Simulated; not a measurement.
# The stack of 1T-HfS2 under 1T-MgCl2, shifted by a third of the diagonal under a gate, part 3 of 4

Aim: charge, voltage and capacitance of the stack of 1T-HfS2 under 1T-MgCl2, shifted by a third of the diagonal in a field-effect set-up.

Plane-wave DFT, PBE-D3(BJ), built-in PAW.

So far. Step 8 (Gated layer, added electrons -11×10¹³ per cm², start …): Against the uncharged case this takes -13.08 V.

**9. Gated layer, added electrons 2×10¹³ per cm²**

Input file input.yaml:

```yaml
crystal:
  lattice:
    - [3.6185127754, 0.0, 0.0]
    - [-1.8092563877, 3.1337239874, 0.0]
    - [0.0, 0.0, 47.2743535553]
  atoms:
    - { symbol: S, position: [0.6666666667, 0.3333333333, 0.40719753] }
    - { symbol: Hf, position: [0.0, 0.0, 0.4379730105] }
    - { symbol: S, position: [0.3333333333, 0.6666666667, 0.468689038] }
    - { symbol: Cl, position: [0.0, 0.0, 0.5343831411] }
    - { symbol: Mg, position: [0.3333333333, 0.6666666667, 0.5635210439] }
    - { symbol: Cl, position: [0.6666666667, 0.3333333333, 0.59280247] }
  periodic: [true, true, false]
  symmetry: { detect: true }
total_charge: -0.022679
kpoints:
  mp_grid: { grid: [48, 48, 1] }
  band_path:
    path: [[0, 0, 0], [0.5, 0, 0], [0.33333333, 0.33333333, 0], [0, 0, 0]]
    npoints: 16
hamiltonian:
  xc: pbe
  dispersion: d3bj
scf:
  occupations: { method: fermi_dirac, width: 0.02585 }
  convergence: { dr2_threshold: 1.0e-10 }
output:
  forces: true
  eigenvalues: true
  dos: { projected: true, e_range: [-3, 3], de: 0.01 }
  write_potential: true
  write_density: true
  volumetric_format: npy
  elf: true
external_charges:
  - { charge: 0, barrier: 10, axis: 3, height: 32.524, sigma: 0.25 }
  - { charge: 0.022679, axis: 3, height: 34.024, sigma: 0.5 }
```

Started as:

```bash
> dft run input.yaml --threads 4 --pin off --max-ram 12288MiB --backend cpu --events-out ev --progress --plain --runs-dir out
```

Numbers of over 12 decimals in the logs are rounded to 6 here.

The log of the run:

```text
[...]
Crystal: 6 atoms, lattice volume = 536.064 Å³
Basis set: ecut = 420 eV, 10345 PW (Γ), exchange–correlation on 50×50×640 points (8 copies of the dense FFT grid, shifted against one another)
Bands: 38, of which v1, the nominal top of the filled ones, is band 31 counted from 1 (30 counted from 0)
Symmetry: 6 space group operations
[...]
k-points: 217 of 2304 (time reversal used)
[...]
--- Band table (eV; the first three rows and the last of 217) ---
  k-point 0: bands = [... 27 lower, -7.5707, -5.8873, -5.0421, -5.0421, -2.9662, -2.9662, -2.2787, -1.4328, ... 3 higher]
  k-point 1: bands = [... 27 lower, -7.5719, -5.8753, -5.0797, -5.0567, -2.9601, -2.9484, -2.2686, -1.4170, ... 3 higher]
  k-point 2: bands = [... 27 lower, -7.5754, -5.8414, -5.1869, -5.0985, -2.9471, -2.8967, -2.2378, -1.3706, ... 3 higher]
  k-point 216: bands = [... 27 lower, -8.0504, -6.9769, -6.9175, -6.8219, -2.2044, -1.4321, -1.4197, 0.4085, ... 3 higher]
[key lines of the parts left out:]
SCF converged after 14 iterations
Free energy (F): -21620.056147 eV
Fermi energy:    -3.818272 eV
```

The job ended after 4.4 min (4 threads of Arm Neoverse V1, shared host; peak memory 3 GiB).

The density of states has structure finer than the step of the table below, so its rows give means over 0.1 eV, whole bins alone (the curve runs from -3 to 1.99 eV). Peaks (eV: height): -2.56: 7.36, -2.29: 5.82, -1.78: 3.20, -1.69: 5.78, 0.88: 3.54.

Table of density of states by energy, zero at the Fermi level; means over each step:

```
energy (eV)  density of states (states/eV a cell)
       -2.9                                  1.56
       -2.8                                  1.81
       -2.7                                  2.17
       -2.6                                  3.91
       -2.5                                  4.02
       -2.4                                  3.28
       -2.3                                  3.87
       -2.2                                  2.21
       -2.1                                  1.90
       -2.0                                  2.08
       -1.9                                  1.93
       -1.8                                  2.62
       -1.7                                  3.30
       -1.6                                 0.430
       -1.5                                 0.390
       -1.4                                 0.353
       -1.3                                 0.324
       -1.2                                0.0722
       -1.1                                     0
       -1.0                                     0
       -0.9                                     0
       -0.8                                     0
       -0.7                                     0
       -0.6                                     0
       -0.5                                     0
       -0.4                                     0
       -0.3                                     0
       -0.2                                     0
       -0.1                                     0
        0.0                                 0.535
        0.1                                  1.06
        0.2                                  1.10
        0.3                                  1.15
        0.4                                  1.21
        0.5                                  1.27
        0.6                                  1.35
        0.7                                  1.47
        0.8                                  1.67
        0.9                                  2.61
        1.0                                  1.86
        1.1                                  1.96
        1.2                                  1.51
        1.3                                  1.44
        1.4                                  1.51
        1.5                                  1.47
        1.6                                  1.50
        1.7                                  1.29
        1.8                                  1.38
        1.9                                  1.48
```

Against the uncharged case this takes +3.23 V.

**10. Gated layer, added electrons 6×10¹³ per cm²**

input.yaml: that of step 9 with these lines changed.

```diff
@@ -14,3 +14,3 @@
   symmetry: { detect: true }
-total_charge: -0.022679
+total_charge: -0.068037
 kpoints:
@@ -36,2 +36,2 @@
   - { charge: 0, barrier: 10, axis: 3, height: 32.524, sigma: 0.25 }
-  - { charge: 0.022679, axis: 3, height: 34.024, sigma: 0.5 }
+  - { charge: 0.068037, axis: 3, height: 34.024, sigma: 0.5 }
```

The log of the run:

```text
[...]
Crystal: 6 atoms, lattice volume = 536.064 Å³
Basis set: ecut = 420 eV, 10345 PW (Γ), exchange–correlation on 50×50×640 points (8 copies of the dense FFT grid, shifted against one another)
Bands: 38, of which v1, the nominal top of the filled ones, is band 31 counted from 1 (30 counted from 0)
Symmetry: 6 space group operations
[...]
k-points: 217 of 2304 (time reversal used)
[...]
--- Band table (eV; the first three rows and the last of 217) ---
  k-point 0: bands = [... 27 lower, -5.0927, -3.4044, -2.4891, -2.4891, -0.7314, -0.3870, -0.3870, 0.2484, ... 3 higher]
  k-point 1: bands = [... 27 lower, -5.0899, -3.3914, -2.5266, -2.5035, -0.7208, -0.3811, -0.3693, 0.2580, ... 3 higher]
  k-point 2: bands = [... 27 lower, -5.0818, -3.3548, -2.6335, -2.5448, -0.6895, -0.3686, -0.3180, 0.2876, ... 3 higher]
  k-point 216: bands = [... 27 lower, -5.8913, -4.4979, -4.3351, -4.2924, 0.3688, 1.1068, 1.1428, 1.7254, ... 3 higher]
[key lines of the parts left out:]
SCF converged after 17 iterations
Free energy (F): -21620.059950 eV
Fermi energy:    -1.205097 eV
```

Wall time 4.8 min (4 threads); peak memory 3 GiB.

Against the uncharged case this takes +8.43 V.

**11. The series together**

This step: plane-wave DFT, PBE-D3(BJ), built-in PAW; charging by gates.

The potential behind each gate is read from every run and counted from the uncharged case.

Voltage on the gate against the layer's Fermi level, from the uncharged case. Table of gate voltage by added electrons:

```
added electrons (10¹³ per cm²)  gate voltage (V)
                        -11.00             -13.1
                         -7.00             -9.22
                         -4.00             -5.97
                         -2.00             -3.28
                         -1.00             -1.93
                          0.00                 0
                          2.00              3.23
                          6.00              8.43
```

Charge step over voltage step between neighbouring densities. Total capacitance against added electrons:

```
added electrons (10¹³ per cm²)  total capacitance (µF/cm²)
                         -9.00                        1.66
                         -5.50                        1.48
                         -3.00                        1.19
                         -1.50                        1.19
                         -0.50                       0.830
                          1.00                       0.992
                          4.00                        1.23
```

Work function of the face away from the gate. Work function of the far face against added electrons:

```
added electrons (1e13 /cm²)  work function of the far face (eV)
                     -11.00                                6.48
                      -7.00                                6.50
                      -4.00                                6.48
                      -2.00                                6.42
                      -1.00                                6.38
                       0.00                                5.76
                       2.00                                5.15
                       6.00                                5.12
```

By hand: 10¹³ electrons per cm² are 0.001 e/Å², which by Gauss's law end a field of 0.181 V/Å. At 11×10¹³ holes per cm² the field towards a gate is 1.990 V/Å, which over the 6 Å from the outer atoms would drop 11.94 V; the run needs 13.08 V.

**12. Relaxing the charged layer, added electrons 6×10¹³ per cm²**

This step: plane-wave DFT, PBE-D3(BJ), built-in PAW.

The charged layer is pulled towards the gate and its bonds change, so the atoms are relaxed with one height held.

input.yaml, the sections that differ from step 10:

```yaml
kpoints:
  mp_grid: { grid: [18, 18, 1] }
scf:
  occupations: { method: fermi_dirac, width: 0.05 }
  convergence: { dr2_threshold: 1.0e-09 }
relax:
  f_tol: 0.003
  max_steps: 50
  constraints: [{ site: 3, fix: z }]
output:
  write_potential: true
  write_density: true
  volumetric_format: npy
# crystal, total_charge, hamiltonian, external_charges: as in step 10
```

The log of the run:

```text
[...]
Crystal: 6 atoms, lattice volume = 536.064 Å³
Basis set: ecut = 420 eV, 10345 PW (Γ), exchange–correlation on 50×50×640 points (8 copies of the dense FFT grid, shifted against one another)
Bands: 38, of which v1, the nominal top of the filled ones, is band 31 counted from 1 (30 counted from 0)
Symmetry: 6 space group operations
[...]
k-points: 37 of 324 (time reversal used)
[...]
SCF iter   1: F=—  HF=-21621.371611 eV  |F-HF|=—  |Δ(HF+E_count)|=         —  Δρ=2.16e-2  dr2=4.38e0  ethr=3.10e-3  ⟨swp⟩=18.2  Hψ=11024  notcnv=0  defer=1
[...]
SCF iter  17: F=-21620.062404 eV  HF=-21620.062404 eV  |F-HF|=3.75e-9  |Δ(HF+E_count)|=   1.67e-8  Δρ=1.96e-7  dr2=2.40e-10  ethr=1.61e-12  ⟨swp⟩=12.2  Hψ=11626  notcnv=0
SCF 1 converged in 17 iterations: F = -21620.062404 eV  dr2 = 2.40e-10
[...]
relax step   1: F+E_penalty+E_count = -21620.06240356 eV  Δ(F+E_penalty+E_count) = +0.000e0 eV  max|allowed force component| = 6.049e-1 eV/Å  Δτ_max = 0.0000 Å  (17 SCF iters, accepted)
[...]
SCF iter  10: F=-21620.080330 eV  HF=-21620.080330 eV  |F-HF|=5.85e-9  |Δ(HF+E_count)|=   2.25e-8  Δρ=2.62e-7  dr2=4.97e-10  ethr=1.61e-12  ⟨swp⟩=12.4  Hψ=11777  notcnv=0
SCF 2 converged in 10 iterations: F = -21620.080330 eV  dr2 = 4.97e-10
relax step   2: F+E_penalty+E_count = -21620.08033022 eV  Δ(F+E_penalty+E_count) = -1.793e-2 eV  max|allowed force component| = 1.959e-1 eV/Å  Δτ_max = 0.1143 Å  (10 SCF iters, accepted)
SCF iter   1: F=—  HF=-21620.086218 eV  |F-HF|=—  |Δ(HF+E_count)|=         —  Δρ=1.65e-3  dr2=1.69e-2  ethr=3.84e-4  ⟨swp⟩=6.2  Hψ=3575  notcnv=0  defer=56
[...]
SCF iter  10: F=-21620.082959 eV  HF=-21620.082959 eV  |F-HF|=1.95e-9  |Δ(HF+E_count)|=   2.99e-9  Δρ=1.87e-7  dr2=2.69e-10  ethr=1.61e-12  ⟨swp⟩=12.6  Hψ=11837  notcnv=0
SCF 3 converged in 10 iterations: F = -21620.082959 eV  dr2 = 2.69e-10
relax step   3: F+E_penalty+E_count = -21620.08295856 eV  Δ(F+E_penalty+E_count) = -2.628e-3 eV  max|allowed force component| = 3.285e-2 eV/Å  Δτ_max = 0.0646 Å  (10 SCF iters, accepted)
[...]
relax step   4: F+E_penalty+E_count = -21620.08308854 eV  Δ(F+E_penalty+E_count) = -1.300e-4 eV  max|allowed force component| = 7.818e-3 eV/Å  Δτ_max = 0.0192 Å  (9 SCF iters, accepted)
SCF iter   1: F=—  HF=-21620.083008 eV  |F-HF|=—  |Δ(HF+E_count)|=         —  Δρ=3.09e-5  dr2=4.83e-6  ethr=5.56e-8  ⟨swp⟩=3.1  Hψ=2986  notcnv=0  defer=56
[...]
SCF iter   6: F=-21620.083092 eV  HF=-21620.083092 eV  |F-HF|=7.93e-9  |Δ(HF+E_count)|=   2.40e-8  Δρ=2.66e-7  dr2=5.41e-10  ethr=1.61e-12  ⟨swp⟩=12.6  Hψ=12216  notcnv=0
SCF 5 converged in 6 iterations: F = -21620.083092 eV  dr2 = 5.41e-10
relax step   5: F+E_penalty+E_count = -21620.08309176 eV  Δ(F+E_penalty+E_count) = -3.217e-6 eV  max|allowed force component| = 1.331e-3 eV/Å  Δτ_max = 0.0011 Å  (6 SCF iters, accepted)
[...]
the band table was solved once a step of the walk had ended and its energy, with any forces and stress, was formed, with the checks that follow a solve (10254 applications of the Hamiltonian). They found nothing against the state; the energy, forces and stress were not computed again (output.eigenvalues in the input reference)
SCF converged after 6 iterations
Free energy (F): -21620.083092 eV
[...]
Internal energy: -21620.077248 eV  (E = F + TS)
E sigma→0 (E₀):  -21620.080170 eV
Entropy (-TS):   -0.005843 eV (-0.974 meV/atom)
Fermi energy:    -1.521515 eV
[...]
--- Forces (eV/Å), atoms and charges each counted from 1 ---
  atom   1  S      0.00000000    -0.00000000    -0.00105931
  atom   2  Hf     0.00000000    -0.00000000     0.00133072
  atom   3  S     -0.00000000     0.00000000    -0.00041223
  atom   4  Cl    -0.00000000     0.00000000     0.03693151
  atom   5  Mg     0.00000000    -0.00000000    -0.00037659
  atom   6  Cl     0.00000000    -0.00000000     0.00018010
  external charge   1     0.00000000     0.00000000     0.00032559
  external charge   2     0.00000000     0.00000000    -0.03693421
  max |Σ_I F_I| component, the external charges' with the atoms': 1.44e-5 eV/Å
--- Band table (eV; the first three rows and the last of 37) ---
  k-point 0: bands = [... 27 lower, -5.3612, -3.6902, -2.7831, -2.7831, -0.6789, -0.6789, -0.4908, -0.0203, ... 3 higher]
  k-point 1: bands = [... 27 lower, -5.3422, -3.6075, -3.0305, -2.8786, -0.6575, -0.5604, -0.4084, 0.0505, ... 3 higher]
  k-point 2: bands = [... 27 lower, -5.2901, -3.6138, -3.4329, -3.1040, -0.7005, -0.2696, -0.1927, 0.2520, ... 3 higher]
  k-point 36: bands = [... 27 lower, -6.2111, -4.7812, -4.6483, -4.5855, 0.0865, 0.7896, 0.8429, 1.7648, ... 3 higher]
--- Relaxed structure (5 steps of the walk, 5 accepted, 0 SCFs on fresh bases) ---
  F+E_penalty+E_count = -21620.08309176 eV   max|allowed force component| = 1.331e-3 eV/Å
  cell:  # Å, volume = 536.0638 Å³
    - [3.618513, 0.0, 0.0]
    - [-1.809256, 3.133724, 0.0]
    - [0.0, 0.0, 47.2743535553]
  atoms:
    - { symbol: S, position: [0.666667, 0.333333, 0.408410] }
    - { symbol: Hf, position: [8.886195115069121e-19, 0, 0.439064] }
    - { symbol: S, position: [0.333333, 0.666667, 0.470152] }
    - { symbol: Cl, position: [-6.931206843517275e-19, 0, 0.5343831411] }
    - { symbol: Mg, position: [0.333333, 0.666667, 0.562386] }
    - { symbol: Cl, position: [0.666667, 0.333333, 0.593039] }
```

Elapsed: 1.9 min, on 4 threads; peak memory 1.2 GiB; 7.4 min of CPU time.

Step by step:

```
step  energy less that of the first step (eV)  largest force component (eV/Å)
   1                                   0.0000                          0.6049
   2                                  -0.0179                          0.1959
   3                                  -0.0206                          0.0329
   4                                  -0.0207                          0.0078
   5                                  -0.0207                          0.0013
```

Forces are held to the 6 operations that the run works with; a distortion that breaks them can't arise in this run.

The atoms that moved most (Å):

```
atom     dx     dy      dz  length
  S3  0.000  0.000   0.069   0.069
  S1  0.000  0.000   0.057   0.057
 Mg5  0.000  0.000  -0.054   0.054
 Hf2  0.000  0.000   0.052   0.052
 Cl6  0.000  0.000   0.011   0.011
```

Final coordinates:

```xyz
6
Lattice="3.6185 0.0000 0.0000 -1.8093 3.1337 0.0000 0.0000 0.0000 47.2744" Properties=species:S:1:pos:R:3
S     1.8093    1.0446   19.3073
Hf    0.0000    0.0000   20.7564
S     0.0000    2.0891   22.2261
Cl    0.0000    0.0000   25.2626
Mg    0.0000    2.0891   26.5864
Cl    1.8093    1.0446   28.0355
```

This step gave:

- energy at zero smearing: -21620.0802 eV
- potential beyond the upper barrier and gate, less the barrier, from the Fermi level: -2.064 eV

The relaxation took 5 steps and lowered the energy by 0.021 eV; the largest force on the free atoms ends at 0.0013 eV/Å.

[end of part 3 of 4]

[Logs are printed without paths, hosts, clocks, repeated set-up lines and the standing remarks that a program may print on its own settings, such as how far it seeks lower states.]

[Hosts, paths, dates, database ids (printed as entryN), source tags and the programs' standing remarks are cut or masked in the printed files.]

[Maps of the electrostatic potential energy from the program leave out the sawtooth potential of an applied field or a dipole correction, so their vacuum need not be flat; planar profiles and work functions include it.]
